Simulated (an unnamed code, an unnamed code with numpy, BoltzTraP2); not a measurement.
# What limits the mobility in Sr2SO (invented, alpha-NaFeO2 type)

Wanted: Fröhlich constants, polaron energies and a first estimate of mobilities in Sr2SO (invented, alpha-NaFeO2 type). The cell was relaxed beforehand at this level; its volume lies 1.5 % over that of the starting entry.

Main program and level: unnamed code; DFT PBE, scalar-relativistic, plane waves, PAW.

## (1) The starting structure

It takes space group R-3m (No. 166, trigonal). Conventional cell: a = 3.959 Å, b = 3.959 Å, c = 19.694 Å, α = 90.00°, β = 90.00°, γ = 120.00°. O has 6 Sr at 2.70 Å nearest. S has 6 Sr at 2.94 Å nearest. Nearest to Sr lie 3 O at 2.70 Å and 3 S at 2.94 Å. Farther neighbours and most contacts between anions are not listed.

As a file:

```cif
data_structure
_symmetry_space_group_name_H-M 'R-3m:H'
_symmetry_Int_Tables_number 166
_cell_length_a 3.9589
_cell_length_b 3.9589
_cell_length_c 19.6937
_cell_angle_alpha 90.000
_cell_angle_beta 90.000
_cell_angle_gamma 120.000
_cell_volume 267.31
loop_
_atom_site_label
_atom_site_type_symbol
_atom_site_symmetry_multiplicity
_atom_site_Wyckoff_symbol
_atom_site_fract_x
_atom_site_fract_y
_atom_site_fract_z
_atom_site_occupancy
O1 O 3 a 0.00000 0.00000 0.00000 1
S1 S 3 b 0.66667 0.33333 0.83333 1
Sr1 Sr 6 c 0.33333 0.66667 0.92700 1
```

## (2) Tighter thresholds

The runs that follow take small differences, which need a base closer to rest than an ordinary relaxation gives.

input.yaml reads:

```yaml
crystal:
  lattice:
    - [1.9794680156, 1.1428463917, 6.564552342]
    - [-1.9794680156, 1.1428463917, 6.564552342]
    - [0.0, -2.2856927833, 6.564552342]
  atoms:
    - { symbol: O, position: [1.0, 0.0, 0.0] }
    - { symbol: S, position: [0.5, 0.5, 0.5] }
    - { symbol: Sr, position: [0.2603313032, 0.2603313032, 0.2603313032] }
    - { symbol: Sr, position: [0.7396686968, 0.7396686968, 0.7396686968] }
kpoints:
  mp_grid: { grid: [9, 9, 9] }
hamiltonian:
  xc: pbe
scf:
  occupations: { method: fixed }
output:
  forces: true
  stress: true
  eigenvalues: true
relax:
  adjacent_minimum: "off"
  f_tol: 0.001
  max_steps: 60
  cell: { stress_tol: 0.01 }
```

Launch:

```bash
dft run input.yaml --threads 2 --pin off --max-ram 5120MiB --backend cpu --events-out ev --progress --plain --runs-dir out
```

Numbers of over 12 decimals in the logs are rounded to 6 here.

The program printed:

```text
[...]
cell:  # Å, volume = 89.1031 Å³
    - [1.979468, 1.142846, 6.564552]
    - [-1.979468, 1.142846, 6.564552]
    - [0.0, -2.285693, 6.564552]
  atoms:
    - { symbol: O, position: [1.0, 0.0, 5.551115123125783e-17] }
    - { symbol: S, position: [0.5, 0.5, 0.5] }
    - { symbol: Sr, position: [0.2603313032, 0.2603313032, 0.2603313032] }
    - { symbol: Sr, position: [0.7396686968, 0.7396686968, 0.739669] }
[key lines of the parts left out:]
SCF converged after 6 iterations
Free energy (F): -8564.826178 eV
Fermi energy:    6.924942 eV
P = ⅓ Tr σ = -0.0026 GPa (-0.026 kbar)
```

It took 7.8 s on 2 threads of Arm Neoverse V2, shared host; peak memory 0.43 GiB; 15 s of CPU time.

Little changed from the start: no atom moved by 0.005 Å and no cell edge by 0.1 %.

Numbers from this step:

```
free energy                         : -8564.8262 eV
pressure                            : -0.002578 GPa
energy per atom                     : -2141.2065 eV
volume per atom                     : 22.28 Å³
VBM k                               : 0, 0, 0
CBM k                               : 0.1111, -0.4444, -0.4444
gap on the ground-state mesh        : 2.516 eV
direct gap on the ground-state mesh : 2.940 eV
```

## (3) Effective masses

Central differences along 13 directions give the curvature at each extremum. Two step lengths are used, which the caption names.

input.yaml, the sections that differ from step 2:

```yaml
scf:
  occupations: { method: gaussian, width: 0.01 }
  n_extra_bands: 10
output:
  eigenvalues: true
  eigenstates:
    kpoints:
      - [0.0, -0.5, -0.5]
      - [0.002520337, -0.502520337, -0.5]
      - [0.001455117, -0.498544883, -0.502910234]
      - [0.008358248, -0.491641752, -0.491641752]
      - [0.002811071, -0.500753224, -0.502057847]
      - [0.000753224, -0.502811071, -0.497942153]
      - [0.007692321, -0.495871974, -0.494089826]
      - [-0.004128026, -0.507692321, -0.505910174]
      [... 151 more points cut here ...]
checkpoint:
  read: start.run
  write: ck
  compress: false
  write_wavefunctions: false
  write_every: 100000
# crystal, kpoints, hamiltonian: as in step 2
# relax: removed
```

The program printed:

```text
Warning: checkpoint.read: basis.xc_grid differs: saved 2, current 1 (points along each axis for each point of the dense box; where the key is left out runs that use forces, runs that use the stress, dielectric runs by a finite field, finite-displacement phonons, runs of phonons.displacement_patterns under a GGA or a meta-GGA, phonons by method: dfpt, dielectric runs by the response, runs on support functions, runs on [...]
[...]
--- Band table (eV; the first three rows and the last of 85) ---
  k-point 0: bands = [... 12 lower, 5.4738, 6.5225, 6.9250, 6.9250, 9.9578, 11.6279, 11.7365, 11.7365, ... 6 higher]
  k-point 1: bands = [... 12 lower, 5.5035, 6.3413, 6.5400, 6.8342, 10.3139, 11.4741, 12.0122, 12.0342, ... 6 higher]
  k-point 2: bands = [... 12 lower, 5.5720, 5.7822, 6.2221, 6.6340, 10.8899, 11.1067, 12.2327, 12.7153, ... 6 higher]
  k-point 84: bands = [... 12 lower, 5.6144, 5.8380, 6.4801, 6.6478, 10.7741, 11.4616, 12.0435, 12.5636, ... 6 higher]
[key lines of the parts left out:]
SCF converged after 7 iterations
Free energy (F): -8564.826241 eV
Fermi energy:    8.182787 eV
```

Run time: 9 s. Hardware: 2 threads; peak memory 0.42 GiB.

Numbers from this step:

```
energy per atom                 : -2141.2066 eV
gap                             : 2.472 eV
least direct gap at the extrema : 2.902 eV
```

Principal masses from central differences at 0.008 and 0.03 1/Å; none where several bands meet, where no mass tensor could be fitted or where the gap at the point is too small for a parabola. Band extrema:

```tsv
band	point	k1	k2	k3	valleys in the zone	degeneracy	E - E_VBM (eV)	direct gap there (eV)	m1 (m_e)	m2 (m_e)	m3 (m_e)	DOS mass of one valley (m_e)	conductivity mass (m_e)	non-parabolicity (1/eV)
conduction	F	0	-0.5	-0.5	3	1	2.472	2.902	0.334	0.379	1.33	0.553	0.47	-
conduction	Γ	0	0	0	1	1	3.033	3.033	0.295	0.367	0.367	0.342	0.34	-
valence	Γ	0	0	0	1	2	0	3.033	-	-	-	-	-	-
```

The refined gap is 2.472 eV, 44 meV under the value on the ground-state mesh, which misses an extremum.

## (4) Deformation potentials

Levels of different cells share no zero. Differences between bands need none; single edges are taken against a deep semicore band.

This step: DFT PBE, scalar-relativistic, plane waves, PAW (unnamed code with numpy post-processing).

Numbers from this step:

```
modulus for uniform scaling (Voigt)     : 61 GPa
conduction volume potential             : 4.686 eV, from the deepest semicore band
valence volume potential                : 2.698 eV, from the deepest semicore band
longitudinal constants                  : 100.4, 100.4, 113.5 GPa, along x, y and z of the run's Cartesian frame, ions relaxed
effective acoustic potentials           : 4.76, 4.45 eV, electrons and holes, as the scattering model takes them: the volume part, with a shear part where a uniaxial potential or b and d were obtained; below cubic symmetry the r.m.s. over the strain directions that were run, each counted once
bulk modulus                            : 60.9 GPa
volume deformation potential of the gap : 1.988 eV, dE_gap/dlnV
pressure coefficient of the gap         : -33.6 meV/GPa
```

Central differences at +-0.005; hydro per unit volume strain; mean over a degenerate set; potential at the nuclei: smooth potential under a Gaussian of 0.2 Å, mean over atoms; neither reference gives absolute potentials. Deformation, by row:

```tsv
strain	band	point	kx (Å⁻¹)	ky (Å⁻¹)	kz (Å⁻¹)	dE/d(strain), from the electrostatic potential at the nuclei (eV)	the same from the deepest semicore band (eV)	lowest branch less the mean (eV)	highest branch less the mean (eV)
hydro	conduction	F	0.794	0.458	-0.319	-	4.686	-	-
hydro	conduction	Γ	0	0	0	-	-1.92	-	-
hydro	valence	Γ	0	0	0	-	2.698	0	0
xx	conduction	F	0.794	0.458	-0.319	-	5.353	-	-
xx	conduction	F	0	-0.916	-0.319	-	3.185	-	-
xx	conduction	Γ	0	0	0	-	-0.653	-	-
xx	valence	Γ	0	0	0	-	1.148	-2.286	2.286
zz	conduction	F	0.794	0.458	-0.319	-	4.78	-	-
zz	conduction	Γ	0	0	0	-	-4.453	-	-
zz	valence	Γ	0	0	0	-	5.748	0	0
```

One per cent more volume, by uniform scaling, moves the gap of 2.47 eV by +20 meV.

## (5) Zone-centre phonons and dielectric response

Polar scattering is set by the two dielectric constants and the longitudinal optical modes, which linear response at the zone centre gives.

This step: DFT PBE, scalar-relativistic, plane waves, PAW (unnamed code).

input.yaml, the sections that differ from step 3:

```yaml
scf:
  occupations: { method: fixed }
output:
  eigenvalues: true
phonons:
  method: dfpt
  dielectric: true
  rigid_motions: translations
# crystal, kpoints, hamiltonian: as in step 3
# checkpoint: removed
```

The program printed:

```text
[...]
Crystal: 4 atoms, lattice volume = 89.103 Å³
Basis set: ecut = 420 eV, 1755 PW (Γ), exchange–correlation on 96×96×96 points (8 copies of the dense FFT grid, shifted against one another)
Bands: 20, of which v1, the nominal top of the filled ones, is band 16 counted from 1 (15 counted from 0)
Symmetry: 12 space group operations
k-points: 205 of 729 (irreducible under 2 space group operations, time reversal used)
[...]
optical modes at Γ + LO–TO along q̂ = [1.0000, 0.0000, 0.0000]:
      ω (cm⁻¹)  modes    IR ((D/Å)²/amu)
[...]
optical modes at Γ + LO–TO along q̂ = [0.0000, 1.0000, 0.0000]:
      ω (cm⁻¹)  modes    IR ((D/Å)²/amu)
[...]
optical modes at Γ + LO–TO along q̂ = [0.0000, 0.0000, 1.0000]:
      ω (cm⁻¹)  modes    IR ((D/Å)²/amu)
[...]
195.50      1             0.0000
        202.24      2             1.5297
        299.59      1             1.7634
        371.51      1            15.5440
[key lines of the parts left out:]
SCF converged after 9 iterations
Free energy (F): -8564.826178 eV
Fermi energy:    6.924944 eV
```

Elapsed: 4.2 min, on 2 threads; peak memory 1.7 GiB.

This step gave:

```
energy per atom : -2141.2065 eV
point group     : -3m
```

ε∞:

```
4.44 0.00 0.00
0.00 4.44 0.00
0.00 0.00 4.43
```

ε₀ (ions relaxed, fixed cell):

```
20.75  0.00  0.00
 0.00 20.75  0.00
 0.00  0.00 15.55
```

Born charge (rows field, columns displacement) (e), principal values of the symmetric part by kind of site:

```tsv
atom	atoms with these values	low	middle	high	mean
O1	1	-2.66	-2.55	-2.55	-2.59
S2	1	-2.30	-2.26	-2.26	-2.27
Sr3	2	2.40	2.40	2.48	2.43
```

In full for Sr3:

```
2.40 0.00 0.00
0.00 2.40 0.00
0.00 0.00 2.48
```

Transverse modes. Infrared lines, with heights relative to the strongest:

```tsv
position (cm⁻¹)	label	IR intensity ((D/A)^2/amu), degenerate modes summed, relative
95	Eg	0.0
152	Eu	100
189	A2u	53
196	A1g	0.0
202	Eu	5.0
314	A2u	3.3
```

No LO-TO term; unit eigenvectors of the mass-weighted matrix. Modes at Γ, with each element's share of the kinetic energy:

```tsv
mode	frequency (cm⁻¹)	symmetry	O %	S %	Sr %
1	0.0	-	7	14	78
2	0.0	-	7	14	78
3	0.0	-	7	14	78
4	95.4	Eg	0	0	100
5	95.4	Eg	0	0	100
6	152.0	Eu	76	9	15
7	152.0	Eu	76	9	15
8	189.4	A2u	37	42	21
9	195.5	A1g	0	0	100
10	202.2	Eu	17	77	6
11	202.2	Eu	17	77	6
12	313.5	A2u	56	44	0
```

Displacements in mode 5 (95.4 cm⁻¹), the largest set to 1:
```
O1   0.00  0.00  0.00
S2   0.00  0.00  0.00
Sr3  0.03  1.00  0.00
Sr4 -0.03 -1.00  0.00
```

Displacements in mode 12 (313.5 cm⁻¹), the largest set to 1:
```
O1   0.00  0.00  1.00
S2   0.00  0.00 -0.62
Sr3  0.00  0.00  0.02
Sr4  0.00  0.00  0.02
```

The ions raise the dielectric constant from 4.43 to 19.0, as means over the axes. At Γ itself the modes leave out the LO-TO term; with it the longitudinal polar modes lie above their transverse partners.

## (6) Polaron and mobility models

The masses and dielectric data now enter closed formulas: Feynman's polaron for polar coupling, and, with the potentials and the stiffness, relaxation times for acoustic, polar and impurity scattering.

This step: DFT PBE, scalar-relativistic, plane waves, PAW (unnamed code with numpy post-processing).

This step gave:

| Property | Result |
| --- | --- |
| electron hydrogenic level | 17.7 meV, effective-mass donor or acceptor, conductivity mass and static constant |
| electron bohr radius | 21.4 Å |
| hole hydrogenic level | 40.6 meV, effective-mass donor or acceptor, conductivity mass and static constant |
| hole bohr radius | 9.34 Å |
| Wannier exciton binding | 227, 12.3 meV, with eps_inf and with eps_static |

Parabolic valleys; elastic rates added, polar scattering with in-scattering (Rode's ladder). Electrons at 300 K, model:

```tsv
n = N_ionised (cm^-3)	mobility (cm²/Vs)	|S| (uV/K)	conductivity (S/cm)	power factor (uW/cm K²)
1.00e15	47.4	1061	0.00759	0.00856
1.00e16	47.3	863	0.0758	0.0565
1.00e17	46.7	666	0.748	0.332
1.00e18	44.1	471	7.06	1.56
1.00e19	38.1	282	61.1	4.86
1.00e20	32.8	126	526	8.31
```

Isotropic Froehlich model, one effective LO mode; binding, v, w, mass and radius near 0 K, while the mobility takes v and w at 300 K. Polarons, by row:

```tsv
carrier	Froehlich alpha	alpha hw (meV)	Feynman binding energy (meV)	v	w	model mass v²/w² (band masses)	radius (Å)	Hellwarth mobility at 300 K (cm²/Vs)
electron	2.3	97.7	101	3.25	2.62	1.54	20.7	21.5
hole	3.36	143	151	3.46	2.44	2.02	11.4	4.88
```

300 K, model. Mobility, electron, mobility against carriers:

```tsv
carriers (cm^-3)	mobility, electron, mobility (cm²/Vs)
1.0e15	47.4
1.0e16	47.3
1.0e17	46.7
1.0e18	44.1
1.0e19	38.1
1.0e20	32.8
```

Models at n = N_ionised = 1e16 cm^-3; no intervalley or optical deformation scattering. Electron mobility against temperature; values in cm²/Vs:

```tsv
temperature (K)	Hellwarth polaron	acoustic	polar optical	impurity	total
100	275	7600	2000	29700	1370
150	72.9	4140	345	48400	307
200	38.9	2690	133	68900	125
300	21.5	1460	49.2	1.1e5	47.3
400	16.2	950	30.2	1.6e5	29.2
500	13.6	680	22.9	2.2e5	22
700	11.1	410	16.9	3.4e5	16.1
```

Models at n = N_ionised = 1e16 cm^-3; no intervalley or optical deformation scattering. The hole mobility, Hellwarth polaron by temperature:

```tsv
temperature (K)	hole mobility, Hellwarth polaron (cm²/Vs)
100	61.6
150	16.3
200	8.68
300	4.88
400	3.75
500	3.23
700	2.72
```

Formulas: α = (e²/4πε₀ħ)(1/ε∞ − 1/ε₀)√(m/2ħω) with the density-of-states mass of one valley; Feynman's variational v and w at temperature (Ōsaka), with Hellwarth's mobility on the conductivity mass; acoustic rate ∝ D² kT g(E)/C; Brooks–Herring impurities; elastic rates added at each energy, and the polar term solved with its in-scattering on Rode's ladder of energies E ± ħω; hydrogenic level 13.6 eV · m/ε₀² on the conductivity mass. The relaxation-time rows were computed again from the same inputs, since a first pass had left out the in-scattering and read low.

The models took:

| Quantity | Value |
| --- | --- |
| masses from | DFT PBE, scalar-relativistic, plane waves, PAW  |
| coupling from | DFT PBE, scalar-relativistic, plane waves, PAW  |
| ε∞ | 4.433  |
| ε static | 19.01  |
| LO energy | 42.4 meV, effective (Hellwarth-Biaggio B) |
| longitudinal modulus | 104.8 GPa |
| potential reference | deepest semicore band  |
| electron DOS mass | 0.553 m_e, one valley and band |
| electron conductivity mass | 0.47 m_e |
| electron valleys or bands | 3  |
| electron deformation potential | 4.76 eV (0.5 at least) |
| hole DOS mass | 1.18 m_e, one valley and band |
| hole conductivity mass | 1.08 m_e |
| hole valleys or bands | 2  |

## (7) What came out

```json
{"electron polaron": "α = 2.3, binding 101 meV, Hellwarth mobility (polar modes) 21.5 cm²/Vs at 300 K", "hole polaron": "α = 3.36, binding 151 meV, Hellwarth mobility (polar modes) 4.88 cm²/Vs at 300 K", "electron mobility, model, 300 K, 1e17 cm⁻³": "46.7 cm²/Vs", "electron hydrogenic level": "17.7 meV, effective-mass donor or acceptor, conductivity mass and static constant", "electron bohr radius": "21.4 Å", "hole hydrogenic level": "40.6 meV, effective-mass donor or acceptor, conductivity mass and static constant", "hole bohr radius": "9.34 Å", "Wannier exciton binding": "227, 12.3 meV, with eps_inf and with eps_static"}
```

**Reading.** The relaxation-time mobilities include in-scattering, computed again from the inputs after a first pass without it. Both carriers couple with intermediate strength, and form large polarons of raised mass. No relaxation-time mobility is given for the hole: its polar coupling is too strong for a scattering picture. The continuum model cannot tell whether a carrier traps itself on a few atoms, as holes do in many halides and oxides. Two models stand side by side: the polaron model dresses the carrier and counts polar modes alone, while the relaxation-time model keeps the bare mass and adds acoustic and impurity scattering, so their mobilities need not agree. Hellwarth's formula also reads low where kT is well under the phonon energy, by about 3kT/2ħω. For electrons at 300 K and 1e16 cm⁻³ the polar optical scattering limits the model's mobility. The masses differ strongly by direction, which one averaged mobility hides. These are closed-form models on parabolic, isotropic bands, good for trends. They leave out intervalley, optical deformation and piezoelectric scattering, so where polar coupling is weak the mobilities can be several times too high, for holes up to ten times. Semilocal functionals usually give gaps that are too small, and light masses that are too light along with them. Spin–orbit coupling is left out, which can shift and split bands of the heavier elements. The structure was built on a prototype and is not known to exist; its stability against other structures was not tested.

[Launcher and loader lines and one remark on files are left out of these logs.]

[Logs are printed without paths, hosts, clocks, repeated set-up lines and the standing remarks that a program may print on its own settings, such as how far it seeks lower states.]

[Hosts, paths, dates, database ids (printed as entryN), source tags and the programs' standing remarks are cut or masked in the printed files.]
